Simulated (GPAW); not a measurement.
Records of electronic-structure calculations.

```xyz
2
Lattice="2.702 0.000 0.000 -1.351 2.340 0.000 0.000 0.000 16.881" Properties=species:S:1:pos:R:3 subject="honeycomb PN monolayer: work function by functional and basis" method="GPAW, PAW setups; slab in vacuum (and 2 further levels or steps)" program="GPAW 26.7.0" settings_of_one_run="mode pw, cutoff 500 eV, PBE, k mesh (12, 12), fermi-dirac smearing, smearing width 0.05 eV, nbands 160, dipole on, probe 5.8 Å, vac 8 Å" cost="10 runs, 1.7 min in all on 1 thread of Arm Neoverse V2, shared host (the runs of this entry)" notes="The levels nearest the Fermi level on the mesh lie 1.91 eV apart, so the slab is gapped there: the smearing puts the Fermi level inside the gap, and from either face the ionisation energy is the work function plus 1.00 eV. Both are Kohn-Sham levels on the mesh, and semilocal gaps are too small, so the affinity tends to come out too large and the ionisation energy too small. Work functions of a gapped slab move with the place of the Fermi level in the gap; over the runs without a planted fault the highest filled level on the mesh lies 6.30 (lcao) to 6.94 eV (vdW-DF2) under the upper vacuum level. The relaxation of atoms and cell ran in a fully periodic cell without the dipole layer, so the atoms of this polar layer felt a small spurious field. The layer’s cell and atoms come from the relaxation; spin-orbit coupling and temperature are left out." work_function_upper_and_lower_face_fermi_level_placed_in_the_gap_by_the_smearing="5.706 and 6.456 eV" ionisation_energy_from_the_upper_face_highest_filled_level_on_the_mesh="6.70 eV" electron_affinity_from_the_upper_face_lowest_empty_kohn_sham_level_on_the_mesh="4.79 eV" dipole_along_the_normal="0.0263 e Å"
N     1.351    0.780    8.000
P     0.000    1.560    8.881
```

[Logs are printed without paths, hosts, clocks, repeated set-up lines and the standing remarks that a program may print on its own settings, such as how far it seeks lower states.]

[Hosts, paths, dates, database ids (printed as entryN), source tags and the programs' standing remarks are cut or masked in the printed files.]
